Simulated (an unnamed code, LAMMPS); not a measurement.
# Glassy 72SiO2-16K2O-12SrO (mol %) (92 atoms): cheaper and dearer calculations compared, part 2 of 4

Aim: see how far forces, energy, pressure and gap of glassy 72SiO2-16K2O-12SrO (mol %) (92 atoms) move when the settings change, and what each change costs. A setting counts as converged where the r.m.s. difference of forces stays under 1 % of the r.m.s. force.

unnamed code; Kohn-Sham DFT, PBE, PAW (set soft_2), plane waves.

The cell: 23 Si, 10 K, 4 Sr and 55 O. The quench rate of 50 K/ps is orders of magnitude faster than experiment. The network of bonds at the start is that of the classical potential that made the cell. Sampling is at Γ alone, for a cell whose shortest periodic width is 11 Å.

So far. Step 4 (Functional PBEsol): Forces differ from the reference by 59 meV/Å r.m.s., 6.5 % of their size; the pressure by -2.4 GPa and the gap by +0.049 eV.

### 5. Accuracy low

The program's preset is set to low. The cutoff stays at 420 eV, so this doesn't test the plane-wave basis.

This step: Kohn-Sham DFT, PBE, PAW (set soft_2), plane waves (unnamed code).

input.yaml

```yaml
crystal:
  lattice:
    - [11.35349, 0.0, 0.0]
    - [0.0, 11.35349, 0.0]
    - [0.0, 0.0, 11.35349]
  atoms:
    [... the 92 atom lines of step 3 ...]
kpoints:
  mp_grid: { grid: [1, 1, 1] }
hamiltonian:
  xc: pbe
scf:
  occupations: { method: fixed }
output:
  forces: true
  stress: true
  populations: intrinsic
  dos:
    method: { smearing: { sigma: 0.15 } }
    de: 0.1
    projected: { site_lists: { K: [K], O: [O], Si: [Si], Sr: [Sr] } }
  eigenvalues: true
accuracy: low
```

Launch:

```sh
$ dft run input.yaml --threads 4 --pin off --max-ram 8192MiB --backend cpu --events-out ev --progress --plain --runs-dir out
```

Numbers of over 12 decimals in the logs are rounded to 6 here.

Log:

```text
[...]
Crystal: 92 atoms, lattice volume = 1463.485 Å³
Basis set: ecut = 420 eV, 28425 PW (Γ), exchange–correlation on 160×160×160 points (8 copies of the dense FFT grid, shifted against one another)
Bands: 368, of which v1, the nominal top of the filled ones, is band 276 counted from 1 (275 counted from 0)
Symmetry: 1 space group operations
[...]
k-points: 1
[...]
SCF iter   1: F=—  HF=-75487.599808 eV  |F-HF|=—  |Δ(HF+E_count)|=         —  Δρ=1.98e-3  dr2=8.50e-2  ethr=1.77e-3  ⟨swp⟩=5.0  Hψ=1437  notcnv=0  defer=89
[...]
SCF iter   9: F=-75487.595630 eV  HF=-75487.595629 eV  |F-HF|=4.95e-8  |Δ(HF+E_count)|=   3.96e-7  Δρ=1.85e-6  dr2=6.72e-8  ethr=1.81e-11  ⟨swp⟩=19.0  Hψ=2978  notcnv=0
SCF 1 converged in 9 iterations: F = -75487.595630 eV  dr2 = 6.72e-8
[...]
SCF converged after 9 iterations
Free energy (F): -75487.595630 eV
[...]
Internal energy: -75487.595630 eV  (E = F + TS)
E sigma→0 (E₀):  -75487.595630 eV
Fermi energy:    4.718959 eV
[...]
--- Forces (eV/Å), atoms counted from 1 ---
  atom   1  Si    -0.10822185    -0.12654265     0.64254869
  atom   2  Si     0.06931089    -1.36378616    -1.67981770
  atom   3  Si    -0.17150774     0.15547174     0.53731466
  atom   4  Si     2.08560230     0.09383009     0.26449666
  atom   5  Si    -0.09242169    -0.52800683    -0.82203137
  atom   6  Si    -0.78375388     0.75734596    -0.17138273
  atom   7  Si     0.89753769    -1.13096501     0.65117837
  atom   8  Si    -1.77175364     0.59664128     0.54144840
  atom   9  Si     1.05103762    -0.31799312     1.20254652
  atom  10  Si    -0.34945838    -0.44764749    -1.12850791
  atom  11  Si     0.46855486    -0.19763082     0.26312178
  atom  12  Si     0.24858481     1.22131454     0.04736182
  atom  13  Si     0.16940427     1.43669375     0.09908708
  atom  14  Si     0.73312779     1.42584079     1.30830550
[...]
atom  91  O      0.93376831    -0.33937968     0.82553342
  atom  92  O      0.43441622     0.52097591     1.39392971
  max |Σ_I F_I| component: 1.03e-4 eV/Å
--- Stress (GPa, compression-positive) ---
        4.806530      -0.128782      -0.382122
       -0.128780       4.356021      -0.312788
       -0.382122      -0.312790       5.122480
  P = ⅓ Tr σ = 4.7617 GPa (47.617 kbar)
--- Band table (eV) ---
[...]
--- intrinsic populations: 92 sites ---
  site symbol       q [e]
     0     Si      2.4608
     1     Si      2.2432
     2     Si      2.2574
[...]
91      O      6.9172
  spilling = -0.000000 (of n_electrons = 552.000000)
```

Wall time 26 s (4 threads of Arm Neoverse V1, shared host); peak memory 1.8 GiB.

Forces differ from the reference by 0 meV/Å r.m.s., 0 % of their size. The change had no effect here: energy, forces and cycles are those of the reference.

### 6. Functional revPBE

This functional strengthens the gradient correction of exchange, which tends to weaken binding against PBE.

This step: Kohn-Sham DFT, revPBE, PAW (set soft_2), plane waves (unnamed code).

input.yaml, the sections that differ from step 5:

```yaml
hamiltonian:
  xc: revpbe
output:
  forces: true
  stress: true
  populations: true
  dos:
    method: { smearing: { sigma: 0.08 } }
    de: 0.1
    projected: { site_lists: { K: [K], O: [O], Si: [Si], Sr: [Sr] } }
  eigenvalues: true
# crystal, kpoints, scf: as in step 5
# accuracy: removed
```

Log:

```text
[...]
Crystal: 92 atoms, lattice volume = 1463.485 Å³
Basis set: ecut = 420 eV, 28425 PW (Γ), exchange–correlation on 160×160×160 points (8 copies of the dense FFT grid, shifted against one another)
Bands: 368, of which v1, the nominal top of the filled ones, is band 276 counted from 1 (275 counted from 0)
Symmetry: 1 space group operations
[...]
k-points: 1
[...]
SCF iter   1: F=—  HF=-75657.862310 eV  |F-HF|=—  |Δ(HF+E_count)|=         —  Δρ=3.50e-3  dr2=2.28e-1  ethr=1.77e-3  ⟨swp⟩=5.0  Hψ=1438  notcnv=0  defer=89
[...]
SCF iter   9: F=—  HF=-75657.839020 eV  |F-HF|=—  |Δ(HF+E_count)|=   1.26e-6  Δρ=4.05e-6  dr2=2.03e-7  ethr=1.81e-11  ⟨swp⟩=22.0  Hψ=2813  notcnv=0
SCF iter  10: F=-75657.839020 eV  HF=-75657.839020 eV  |F-HF|=2.04e-8  |Δ(HF+E_count)|=   6.12e-8  Δρ=9.72e-7  dr2=1.44e-8  ethr=1.81e-11  ⟨swp⟩=5.0  Hψ=1363  notcnv=0
SCF 1 converged in 10 iterations: F = -75657.839020 eV  dr2 = 1.44e-8
[...]
SCF converged after 10 iterations
Free energy (F): -75657.839020 eV
[...]
Internal energy: -75657.839020 eV  (E = F + TS)
E sigma→0 (E₀):  -75657.839020 eV
Fermi energy:    4.893617 eV
[...]
Σ components = -75657.839020   (vs F -75657.839020, Δ=0.00e0)
--- Forces (eV/Å), atoms counted from 1 ---
  atom   1  Si    -0.10369819    -0.14033901     0.65150362
  atom   2  Si     0.07316608    -1.37552699    -1.67977184
  atom   3  Si    -0.16580157     0.15000659     0.53306675
  atom   4  Si     2.09517366     0.09984530     0.27002600
[...]
atom  92  O      0.48130209     0.53704539     1.50606949
  max |Σ_I F_I| component: 4.58e-5 eV/Å
--- Stress (GPa, compression-positive) ---
        6.936769      -0.109887      -0.377588
       -0.109885       6.516374      -0.327415
       -0.377589      -0.327418       7.249504
  P = ⅓ Tr σ = 6.9009 GPa (69.009 kbar)
--- Band table (eV) ---
[...]
--- Löwdin populations: 92 sites ---
  site symbol       q [e]
     0     Si      2.4291
     1     Si      2.2106
     2     Si      2.2252
[...]
91      O      6.8262
  spilling = 0.012083 (of n_electrons = 552.000000)
```

Wall time 28 s (4 threads); peak memory 1.8 GiB.

Forces differ from the reference by 51 meV/Å r.m.s., 5.5 % of their size; the pressure by +2.1 GPa and the gap by +0.17 eV.

### 7. Functional r2SCAN (500 eV)

The meta-GGA r2SCAN uses the kinetic energy density as well as the density and its gradient. Besides, the cutoff goes from 420 to 500 eV.

This step: Kohn-Sham DFT, r2SCAN, PAW (set soft_2), plane waves (unnamed code).

input.yaml: that of step 6 with these lines changed.

```diff
@@ -10,3 +10,3 @@
 hamiltonian:
-  xc: revpbe
+  xc: r2scan
 scf:
@@ -16,3 +16,3 @@
   stress: true
-  populations: true
+  populations: intrinsic
   dos:
```

Log:

```text
[...]
Crystal: 92 atoms, lattice volume = 1463.485 Å³
Basis set: ecut = 500 eV, 37193 PW (Γ), exchange–correlation on 360×360×360 points (64 copies of the dense FFT grid, shifted against one another)
Bands: 368, of which v1, the nominal top of the filled ones, is band 276 counted from 1 (275 counted from 0)
Symmetry: 1 space group operations
[...]
k-points: 1
[...]
SCF iter   1: F=—  HF=-75728.251963 eV  |F-HF|=—  |Δ(HF+E_count)|=         —  Δρ=7.01e-3  dr2=7.94e-1  dr2_τ=6.82e0  ethr=1.77e-3  ⟨swp⟩=5.0  Hψ=1448  notcnv=0  defer=89
[...]
SCF iter   9: F=—  HF=-75730.710912 eV  |F-HF|=—  |Δ(HF+E_count)|=   1.51e-6  Δρ=3.85e-6  dr2=2.67e-7  dr2_τ=2.45e-8  ethr=3.70e-10  ⟨swp⟩=2.0  Hψ=541  notcnv=0  defer=89
SCF iter  10: F=-75730.710912 eV  HF=-75730.710912 eV  |F-HF|=4.02e-8  |Δ(HF+E_count)|=   3.09e-7  Δρ=2.26e-6  dr2=7.64e-8  dr2_τ=8.48e-9  ethr=1.81e-11  ⟨swp⟩=21.0  Hψ=2716  notcnv=0
SCF 1 converged in 10 iterations: F = -75730.710912 eV  dr2 = 7.64e-8
[...]
SCF converged after 10 iterations
Free energy (F): -75730.710912 eV
[...]
Internal energy: -75730.710912 eV  (E = F + TS)
E sigma→0 (E₀):  -75730.710912 eV
Fermi energy:    4.371426 eV
[...]
Σ components = -75730.710912   (vs F -75730.710912, Δ=0.00e0)
--- Forces (eV/Å), atoms counted from 1 ---
  atom   1  Si    -0.02574960    -0.13863158     0.68330121
  atom   2  Si     0.05811944    -1.37737958    -1.79323520
  atom   3  Si    -0.16483571     0.17703735     0.61350298
  atom   4  Si     2.06278796     0.11814962     0.29656086
[...]
atom  92  O      0.34326155     0.55242959     1.20704657
  max |Σ_I F_I| component: 4.18e-5 eV/Å
--- Stress (GPa, compression-positive) ---
        1.108027      -0.140756      -0.378811
       -0.140755       0.680175      -0.326816
       -0.378810      -0.326815       1.475618
  P = ⅓ Tr σ = 1.0879 GPa (10.879 kbar)
--- Band table (eV) ---
[...]
--- intrinsic populations: 92 sites ---
  site symbol       q [e]
     0     Si      2.3914
     1     Si      2.1745
     2     Si      2.1891
[...]
91      O      6.9503
  spilling = 0.000000 (of n_electrons = 552.000000)
```

Run time: 72 s. Hardware: 4 threads; peak memory 4.2 GiB; 4.6 min of CPU time.

Forces differ from the reference by 154 meV/Å r.m.s., 17 % of their size; the pressure by -3.7 GPa and the gap by +0.48 eV.

### 8. Cutoff 500 eV

A higher cutoff tests whether the basis of the reference is converged. It goes from 420 to 500 eV.

This step: Kohn-Sham DFT, PBE, PAW (set soft_2), plane waves (unnamed code).

input.yaml: that of step 7 with these lines changed.

```diff
@@ -10,3 +10,3 @@
 hamiltonian:
-  xc: r2scan
+  xc: pbe
 scf:
@@ -16,3 +16,3 @@
   stress: true
-  populations: intrinsic
+  populations: true
   dos:
@@ -22 +22,3 @@
   eigenvalues: true
+basis:
+  ecutwfc: "500 eV"
```

Log:

```text
[...]
Crystal: 92 atoms, lattice volume = 1463.485 Å³
Basis set: ecut = 500 eV, 37193 PW (Γ), exchange–correlation on 180×180×180 points (8 copies of the dense FFT grid, shifted against one another)
Bands: 368, of which v1, the nominal top of the filled ones, is band 276 counted from 1 (275 counted from 0)
Symmetry: 1 space group operations
[...]
k-points: 1
[...]
SCF iter   1: F=—  HF=-75487.895930 eV  |F-HF|=—  |Δ(HF+E_count)|=         —  Δρ=2.12e-3  dr2=8.61e-2  ethr=1.77e-3  ⟨swp⟩=5.0  Hψ=1438  notcnv=0  defer=89
[...]
SCF iter   8: F=—  HF=-75487.895314 eV  |F-HF|=—  |Δ(HF+E_count)|=   1.34e-6  Δρ=6.17e-6  dr2=6.29e-7  ethr=6.70e-10  ⟨swp⟩=2.0  Hψ=507  notcnv=0  defer=89
SCF iter   9: F=-75487.895315 eV  HF=-75487.895314 eV  |F-HF|=5.21e-8  |Δ(HF+E_count)|=   3.95e-7  Δρ=1.82e-6  dr2=6.74e-8  ethr=1.81e-11  ⟨swp⟩=19.0  Hψ=2983  notcnv=0
SCF 1 converged in 9 iterations: F = -75487.895315 eV  dr2 = 6.74e-8
[...]
SCF converged after 9 iterations
Free energy (F): -75487.895315 eV
[...]
Internal energy: -75487.895315 eV  (E = F + TS)
E sigma→0 (E₀):  -75487.895315 eV
Fermi energy:    4.719080 eV
[...]
Σ components = -75487.895315   (vs F -75487.895315, Δ=0.00e0)
--- Forces (eV/Å), atoms counted from 1 ---
  atom   1  Si    -0.10794197    -0.12637715     0.64247571
  atom   2  Si     0.06912675    -1.36368907    -1.67897009
  atom   3  Si    -0.17143661     0.15522252     0.53673154
  atom   4  Si     2.08507976     0.09393448     0.26458076
[...]
atom  92  O      0.43504455     0.52084852     1.39422113
  max |Σ_I F_I| component: 9.12e-5 eV/Å
--- Stress (GPa, compression-positive) ---
        4.818828      -0.129113      -0.382569
       -0.129111       4.368812      -0.312533
       -0.382570      -0.312535       5.134376
  P = ⅓ Tr σ = 4.7740 GPa (47.740 kbar)
--- Band table (eV) ---
[...]
--- Löwdin populations: 92 sites ---
  site symbol       q [e]
     0     Si      2.4412
     1     Si      2.2263
     2     Si      2.2404
[...]
91      O      6.8173
  spilling = 0.012234 (of n_electrons = 552.000000)
```

The job ended after 34 s (4 threads; peak memory 2.3 GiB).

Forces differ from the reference by 0.41 meV/Å r.m.s., 0.045 % of their size, well within a tolerance of 1 %; the energy by -3.3 meV/atom.

(Part 2 of 4 ends here.)

[Logs are printed without paths, hosts, clocks, repeated set-up lines and the standing remarks that a program may print on its own settings, such as how far it seeks lower states.]

[Hosts, paths, dates, database ids (printed as entryN), source tags and the programs' standing remarks are cut or masked in the printed files.]
